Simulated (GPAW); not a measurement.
**MoSeS (2H monolayer (Janus)): G0W0 on several meshes in GPAW**

Aim: the GW shift of MoSeS (2H monolayer (Janus)) against the k mesh.

Main program and level: GPAW 26.7.0; PBE and many-body steps on it, plane waves.

### 1. Set-up

The cell holds 3 atoms: 1 Mo, 1 S and 1 Se. Its edges and angles: a = 3.249 Å, b = 3.249 Å, c = 14.500 Å, α = 90.0°, β = 90.0°, γ = 120.0°. Vacuum lies along c.

As a file:

```cif
data_structure
_symmetry_space_group_name_H-M 'P 1'
_symmetry_Int_Tables_number 1
_cell_length_a 3.2493
_cell_length_b 3.2493
_cell_length_c 14.5000
_cell_angle_alpha 90.000
_cell_angle_beta 90.000
_cell_angle_gamma 120.000
_cell_volume 132.58
loop_
_atom_site_label
_atom_site_type_symbol
_atom_site_fract_x
_atom_site_fract_y
_atom_site_fract_z
_atom_site_occupancy
Mo1 Mo 0.33333 0.66667 0.50401 1
S2 S 0.66667 0.33333 0.60949 1
Se3 Se 0.66667 0.33333 0.38650 1
```

The structure was relaxed with PBE. The runs that relaxed it are not among those shown.

### 2. Empty states on the mesh, 12×12×1 mesh, 311 bands

This step: GPAW 26.7.0; DFT, PBE, plane waves, PAW.

The sums over transitions need many empty states on a uniform mesh; this step solves for them.

run.py reads:

```python
import json
import numpy as np
from gpaw.mpi import world
from gpaw import GPAW

calc = GPAW('gs.gpw').fixed_density(kpts={'size': (12, 12, 1), 'gamma': True},
    parallel={'domain': 1, 'band': 1},
    txt='nscf.txt')
calc.diagonalize_full_hamiltonian(nbands=311)
calc.write('full.gpw', mode='all')
res = {}
kpts = calc.get_ibz_k_points()
res['kpts'] = kpts
res['eigenvalues'] = [calc.get_eigenvalues(kpt=k) for k in range(len(kpts))]
res['n_electrons'] = calc.get_number_of_electrons()

if world.rank == 0:
    with open('result.json', 'w') as f:
        json.dump(res, f, default=lambda x: x.tolist())
```

Run with:

```bash
mpirun -n 16 gpaw python run.py
```

Numbers of over 12 decimals in the logs are rounded to 6 here.

What it wrote:

```text
Diagonalizing LCAO Hamiltonian
Converting LCAO to pw mode
convergence criteria:
- Maximum integral of absolute [eigenst]ate change: 4e-08 eV^2 / valence electron
maximum number of iterations: 100

SCF iterations
|iter     |     time |      energy | eigst |  dens |
|iter:   1|  |             | +0.50 |       |
|iter:   2|  |             | -0.96 |       |
|iter:   3|  |             | -2.03 |       |
[...]
|iter:   8|  |             | -6.57 |       |
|iter:   9|  |             | -7.34 |       |
|iter:  10|  |             | -7.89c|       |
SCF steps: 10
  __  _  _
 | _ |_)|_||  |
 |__||  | ||/\| - 26.7.0

Input parameters:
  mode=PW(ecut=450.000000),
  convergence={'density': 1e-06, 'bands': -3},
  gpts=array([16, 16, 72]),
  kpts=MonkhorstPack(size=(12, 12, 1), gamma=True),
  maxiter=100,
  nbands=20,
  occupations=Occupations(name='fermi-dirac', width=0.001, fixmagmom=False),
  parallel={'domain': 1, 'band': 1},
  xc=XC(name='PBE')
Matrix size: 2907x2907
# Writing to full.gpw (mode='all')
  [... matrices ...]

timing:  # [seconds]
  Total: 51.254  # ━━━━━━━━━━━━━━━━━━━━━━━━━━━━━━━━━━━━━━━━━━━━━━━━━━━━━━━━━━
```

Wall time 55 s (16 MPI ranks of Arm Neoverse V2, shared host); peak memory 11 GiB; 14 min of CPU time.

This step gave:

```yaml
gap: 1.556 eV
k_of_the_valence_top: 0.3333, 0.3333, 0
k_of_the_conduction_bottom: 0.3333, 0.3333, 0
least_direct_gap: 1.556 eV
k_points_computed: 19
lowest_point_of_the_top_converged_band_above_the_valence_top: 94.7777 eV
```

On this mesh the gap is 1.556 eV.

### 3. 12×12×1

G0W0 replaces the xc potential by the self-energy, built once from these orbitals. Only a window of levels is corrected, while the sums run over the empty bands that the input names.

This step: G0W0 on PBE, plane waves, PAW.

run.py reads:

```python
import json
import numpy as np
from gpaw.mpi import world
from gpaw.response.g0w0 import G0W0

gw = G0W0('full.gpw',
    filename='gw',
    kpts=[0, 9],
    bands=(11, 15),
    ecut=60,
    nbands=139,
    truncation='2D',
    integrate_gamma='sphere',
    q0_correction=True,
    frequencies={'type': 'nonlinear', 'domega0': 0.15, 'omega2': 15.0},
    eta=0.1,
    nblocksmax=True)
gw.calculate()
res = {mode: {k: v for k, v in r.items() if k != 'sigma_eskwn'}
       for mode, r in gw.all_results.items()}

if world.rank == 0:
    with open('result.json', 'w') as f:
        json.dump(res, f, default=lambda x: x.tolist())
```

Run with:

```bash
mpirun -n 16 gpaw python run.py
```

What it wrote:

```text
Using integrator: PointIntegrator
NonLinearFrequencyDescriptor(from 0.000 to 118.739 eV, 186 points)
Nonperiodic BCs:  [False False  True]
Using integrator: PointIntegrator
NonLinearFrequencyDescriptor(from 0.000 to 118.739 eV, 186 points)
Nonperiodic BCs:  [False False  True]
Applying analytical 2D correction to W:
    Evaluating Gamma point contribution to W on a 15x15x1 grid
  ___  _ _ _
 |   || | | |
 | | || | | |
 |__ ||_____|
 |___|

BZ k-points: Symmetries present (total): 6

  [... matrices ...]
144 k-points: 12 x 12 x 1 Monkhorst-Pack grid + [1/24,1/24,0.000000]
19 k-points in the irreducible part of the Brillouin zone
       k-points in crystal coordinates                weights
   0:    -0.00000000   -0.00000000    0.00000000          1/144
   1:     0.08333333   -0.00000000    0.00000000          6/144
   2:     0.16666667   -0.08333333    0.00000000          6/144
   3:     0.16666667   -0.00000000    0.00000000          6/144
   4:     0.25000000   -0.08333333    0.00000000         12/144
   5:     0.25000000   -0.00000000    0.00000000          6/144
   6:     0.33333333   -0.16666667    0.00000000          6/144
   7:     0.33333333   -0.08333333    0.00000000         12/144
   8:     0.33333333   -0.00000000    0.00000000          6/144
   9:     0.33333333    0.33333333    0.00000000          2/144
          ...
  18:     0.50000000    0.50000000    0.00000000          3/144

Distributing spins, k-points and bands (1 x 2 x 4) over 2 processes
Number of blocks: 8

Quasi particle states:
k-points (IBZ indices): [0, 9]
Band range: (11, 15)
  [... matrices ...]
Computational parameters:
Plane wave cut-off: 60 eV
Number of bands: 139
Coulomb cutoff: 2D
Broadening: 0.1 eV

fxc modes: GW
Kernel: RPA
Using full-frequency real axis integration
Summing all q:

Calculating screened Coulomb potential
2D Coulomb truncation
NonLinearFrequencyDescriptor(from 0.000 to 118.739 eV, 186 points)
Removing empty qpoint cache files...

Calculating chi0 body with:
    Ground state adapter containing:
    Number of spins: 1
    Number of kpoints: 144
    Number of irreducible kpoints: 19
    Number of completely occupied states: 13
    Number of partially occupied states: 13
    Occupied states memory: 3.65625 M / cpu

    Linear response parametrization:
    q_c: [-2.0816681711721685e-17, -2.0816681711721685e-17, 0.0]
    Number of frequency points: 186
    Planewave cutoff: 60.0
    Number of bands: 139
    Number of planewaves: 139
    Broadening (eta): 0.1
    comm.size: 16
    kncomm.size: 2
    blockcomm.size: 8

    Memory estimate of potentially large arrays:
        chi0_wGG: 6.854450 M / cpu
Integrating chi0 body.

Symmetries of q_c:
    Direct symmetries (Uq -> q): 6
    Indirect symmetries (TUq -> q): 6
In total 12 allowed symmetries.

  [... matrices ...]
19 groups of equivalent kpoints. 86.805556% reduction.

Integral kind: spectral function
Integrating chi0 head and wings.

Symmetries of q_c:
    Direct symmetries (Uq -> q): 6
    Indirect symmetries (TUq -> q): 6
In total 12 allowed symmetries.

  [... matrices ...]
19 groups of equivalent kpoints. 86.805556% reduction.

Integral kind: spectral function wings

Calculating chi0 body with:
    Ground state adapter containing:
    Number of spins: 1
    Number of kpoints: 144
    Number of irreducible kpoints: 19
    Number of completely occupied states: 13
    Number of partially occupied states: 13
[... the further q-points ...]

Results:
f:      Occupation numbers
eps:     KS-eigenvalues [eV]
vxc:     KS vxc [eV]
exx:     Exact exchange [eV]
sigma:   Self-energies [eV]
dsigma:  Self-energy derivatives
Z:       Renormalization factors
qp:      QP-energies [eV]

k-point 0 (0): (-0.000, -0.000, 0.000)                GW
band       f     eps     vxc     exx   sigma  dsigma       Z      qp
                                                                   GW
  11   1.000  -1.078 -18.738 -20.037   1.635  -0.383   0.723  -0.835
  12   1.000   0.087 -17.568 -18.501   1.206  -0.385   0.722   0.284
  13   0.000   2.894 -18.496 -13.827  -3.171  -0.389   0.720   3.973
  14   0.000   2.894 -18.496 -13.827  -3.171  -0.389   0.720   3.973

k-point 1 (9): (0.333, 0.333, 0.000)                GW
band       f     eps     vxc     exx   sigma  dsigma       Z      qp
                                                                   GW
  11   1.000  -1.975 -16.807 -19.620   2.682  -0.450   0.690  -2.066
  12   1.000   0.091 -18.744 -19.007   0.778  -0.380   0.724   0.464
  13   0.000   1.646 -20.466 -16.171  -2.563  -0.377   0.726   2.904
  14   0.000   2.924 -18.027 -13.037  -3.421  -0.375   0.727   4.065
```

Run time: 1.8 min. Hardware: 16 MPI ranks; peak memory 6.9 GiB; 27 min of CPU time.

Numbers from this step:

- G0W0 gap on the points computed: 2.440 eV
- least direct G0W0 gap on the computed points: 2.440 eV
- Z at the valence top: 0.7244
- Z at the conduction bottom: 0.7263
- starting gap on the mesh: 1.556 eV
- k of the valence top: 0.3333, 0.3333, 0
- k of the conduction bottom: 0.3333, 0.3333, 0

The gap on the mesh goes from 1.56 eV to 2.44 eV, a correction of +0.88 eV.

### 4. Empty states on the mesh, 9×9×1 mesh, 149 bands

This step: DFT, PBE, plane waves, PAW.

run.py reads:

```python
import json
import numpy as np
from gpaw.mpi import world
from gpaw import GPAW

calc = GPAW('gs.gpw').fixed_density(kpts={'size': (9, 9, 1), 'gamma': True},
    nbands=173,
    convergence={'bands': 149},
    txt='nscf.txt')
calc.write('full.gpw', mode='all')
res = {}
kpts = calc.get_ibz_k_points()
res['kpts'] = kpts
res['eigenvalues'] = [calc.get_eigenvalues(kpt=k) for k in range(len(kpts))]
res['n_electrons'] = calc.get_number_of_electrons()

if world.rank == 0:
    with open('result.json', 'w') as f:
        json.dump(res, f, default=lambda x: x.tolist())
```

Run with:

```bash
mpirun -n 16 gpaw python run.py
```

What it wrote:

```text
Diagonalizing LCAO Hamiltonian
Converting LCAO to pw mode
convergence criteria:
- Maximum integral of absolute [eigenst]ate change: 4e-08 eV^2 / valence electron
maximum number of iterations: 100

SCF iterations
|iter     |     time |      energy | eigst |  dens |
|iter:   1|  |             | +4.18 |       |
|iter:   2|  |             | +2.98 |       |
|iter:   3|  |             | +1.84 |       |
[...]
|iter:  14|  |             | -6.70 |       |
|iter:  15|  |             | -7.32 |       |
|iter:  16|  |             | -7.88c|       |
SCF steps: 16
  __  _  _
 | _ |_)|_||  |
 |__||  | ||/\| - 26.7.0

Input parameters:
  mode=PW(ecut=450.000000),
  convergence={'bands': 149},
  gpts=array([16, 16, 72]),
  kpts=MonkhorstPack(size=(9, 9, 1), gamma=True),
  maxiter=100,
  nbands=173,
  occupations=Occupations(name='fermi-dirac', width=0.001, fixmagmom=False),
  parallel={},
  xc=XC(name='PBE')
# Writing to full.gpw (mode='all')
  [... matrices ...]

timing:  # [seconds]
  Total: 0.075  # ━━━━━━━━━━━━━━━━━━━━━━━━━━━━━━━━━━━━━━━━━━━━━━━━━━━━━━━━━━━
```

Run time: 15 s. Hardware: 16 MPI ranks; peak memory 2.6 GiB; 3.9 min of CPU time.

This step gave:

```yaml
gap: 1.556 eV
k_of_the_valence_top: 0.3333, 0.3333, 0
k_of_the_conduction_bottom: 0.3333, 0.3333, 0
least_direct_gap: 1.556 eV
k_points_computed: 12
lowest_point_of_the_top_converged_band_above_the_valence_top: 55.7599 eV
```

On this mesh the gap is 1.556 eV.

### 5. 9×9×1

This step: G0W0 on PBE, plane waves, PAW.

run.py reads:

```python
import json
import numpy as np
from gpaw.mpi import world
from gpaw.response.g0w0 import G0W0

gw = G0W0('full.gpw',
    filename='gw',
    kpts=[0, 6],
    bands=(11, 15),
    ecut=60,
    nbands=139,
    truncation='2D',
    integrate_gamma='sphere',
    q0_correction=True,
    frequencies={'type': 'nonlinear', 'domega0': 0.15, 'omega2': 15.0},
    eta=0.1,
    nblocksmax=True)
gw.calculate()
res = {mode: {k: v for k, v in r.items() if k != 'sigma_eskwn'}
       for mode, r in gw.all_results.items()}

if world.rank == 0:
    with open('result.json', 'w') as f:
        json.dump(res, f, default=lambda x: x.tolist())
```

Run with:

```bash
mpirun -n 16 gpaw python run.py
```

What it wrote:

```text
Using integrator: PointIntegrator
NonLinearFrequencyDescriptor(from 0.000 to 118.739 eV, 186 points)
Nonperiodic BCs:  [False False  True]
Using integrator: PointIntegrator
NonLinearFrequencyDescriptor(from 0.000 to 118.739 eV, 186 points)
Nonperiodic BCs:  [False False  True]
Applying analytical 2D correction to W:
    Evaluating Gamma point contribution to W on a 19x19x1 grid
  ___  _ _ _
 |   || | | |
 | | || | | |
 |__ ||_____|
 |___|

BZ k-points: Symmetries present (total): 6

  [... matrices ...]
81 k-points: 9 x 9 x 1 Monkhorst-Pack grid
12 k-points in the irreducible part of the Brillouin zone
       k-points in crystal coordinates                weights
   0:     0.00000000    0.00000000    0.00000000          1/81
   1:     0.11111111    0.00000000    0.00000000          6/81
   2:     0.22222222   -0.11111111    0.00000000          6/81
[...]
9:     0.44444444    0.00000000    0.00000000          6/81
          ...
  11:     0.44444444    0.44444444    0.00000000          6/81

Distributing spins, k-points and bands (1 x 2 x 4) over 2 processes
Number of blocks: 8

Quasi particle states:
k-points (IBZ indices): [0, 6]
Band range: (11, 15)
  [... matrices ...]
Computational parameters:
Plane wave cut-off: 60 eV
Number of bands: 139
Coulomb cutoff: 2D
Broadening: 0.1 eV

fxc modes: GW
Kernel: RPA
Using full-frequency real axis integration
Summing all q:

Calculating screened Coulomb potential
2D Coulomb truncation
NonLinearFrequencyDescriptor(from 0.000 to 118.739 eV, 186 points)
Removing empty qpoint cache files...

Calculating chi0 body with:
    Ground state adapter containing:
    Number of spins: 1
    Number of kpoints: 81
    Number of irreducible kpoints: 12
    Number of completely occupied states: 13
[...]
q_c: [0.0, 0.0, 0.0]
    Number of frequency points: 186
    Planewave cutoff: 60.0
    Number of bands: 139
    Number of planewaves: 139
    Broadening (eta): 0.1
    comm.size: 16
    kncomm.size: 2
    blockcomm.size: 8

    Memory estimate of potentially large arrays:
        chi0_wGG: 6.854450 M / cpu
Integrating chi0 body.

Symmetries of q_c:
    Direct symmetries (Uq -> q): 6
    Indirect symmetries (TUq -> q): 6
In total 12 allowed symmetries.

  [... matrices ...]
12 groups of equivalent kpoints. 85.185185% reduction.

Integral kind: spectral function
Integrating chi0 head and wings.

Symmetries of q_c:
    Direct symmetries (Uq -> q): 6
    Indirect symmetries (TUq -> q): 6
In total 12 allowed symmetries.

  [... matrices ...]
12 groups of equivalent kpoints. 85.185185% reduction.

Integral kind: spectral function wings

Calculating chi0 body with:
    Ground state adapter containing:
    Number of spins: 1
    Number of kpoints: 81
    Number of irreducible kpoints: 12
    Number of completely occupied states: 13
    Number of partially occupied states: 13
    Occupied states memory: 3.65625 M / cpu

[... the further q-points ...]

Results:
f:      Occupation numbers
eps:     KS-eigenvalues [eV]
vxc:     KS vxc [eV]
exx:     Exact exchange [eV]
sigma:   Self-energies [eV]
dsigma:  Self-energy derivatives
Z:       Renormalization factors
qp:      QP-energies [eV]

k-point 0 (0): (0.000, 0.000, 0.000)                GW
band       f     eps     vxc     exx   sigma  dsigma       Z      qp
                                                                   GW
  11   1.000  -1.078 -18.738 -20.037   1.606  -0.381   0.724  -0.856
  12   1.000   0.087 -17.568 -18.502   1.179  -0.384   0.722   0.263
  13   0.000   2.894 -18.496 -13.828  -3.143  -0.386   0.721   3.994
[...]
k-point 1 (6): (0.333, 0.333, 0.000)                GW
band       f     eps     vxc     exx   sigma  dsigma       Z      qp
                                                                   GW
[...]
13   0.000   1.646 -20.466 -16.164  -2.550  -0.377   0.726   2.920
  14   0.000   2.924 -18.027 -13.037  -3.392  -0.374   0.728   4.087
```

Wall time 36 s (16 MPI ranks); peak memory 5.4 GiB.

Numbers from this step:

```
G0W0 gap on the points computed              : 2.472 eV
least direct G0W0 gap on the computed points : 2.472 eV
Z at the valence top                         : 0.7249
Z at the conduction bottom                   : 0.7265
starting gap on the mesh                     : 1.556 eV
k of the valence top                         : 0.3333, 0.3333, 0
k of the conduction bottom                   : 0.3333, 0.3333, 0
```

Against G0W0 in GPAW (12×12×1 mesh, 139 bands, screening to 60 eV, full frequency, Hilbert transform), the gap moves by +0.031 eV.

### 6. Side by side

Times are wall times on 16 MPI ranks of Arm Neoverse V2, shared host, good to a factor of about two.

```
    run     mesh  bands  screening cutoff (eV)  DFT gap (eV)  gap on the mesh (eV)  direct (eV)     time
12×12×1  12×12×1    139                     60         1.556                 2.440        2.440  1.8 min
  9×9×1    9×9×1    139                     60         1.556                 2.472        2.472     36 s
```

### 7. Results

| Property | Result |
| --- | --- |
| 12×12×1 | 2.440 eV |
| 9×9×1 | 2.472 eV |
| known limits | not at the basis limit; no spin-orbit coupling |

9×9×1: +0.031 eV against 12×12×1. Bands and cutoff are finite, so the gap is not at the basis limit. The miss can reach some tenths of an eV and take either sign; the mesh is an error of its own. These stock PAW sets were not made for GW; the filled d or f shell of Se lies in the frozen core, which bears on start and correction. In the G0W0 runs levels were corrected at 2 k points alone, so a gap called «on the mesh» is the least over those, and an edge elsewhere would be missed. The many-body steps are scalar-relativistic: spin-orbit coupling is not in them.

[Paths, hosts, dates, memory and timing lines, banners, echoed tables and standing remarks are left out of the program output.]

[Logs are printed without paths, hosts, clocks, repeated set-up lines and the standing remarks that a program may print on its own settings, such as how far it seeks lower states.]

[Runs of the session that timed out or met a known fault of the program may be left out.]

[Hosts, paths, dates, database ids (printed as entryN), source tags and the programs' standing remarks are cut or masked in the printed files.]
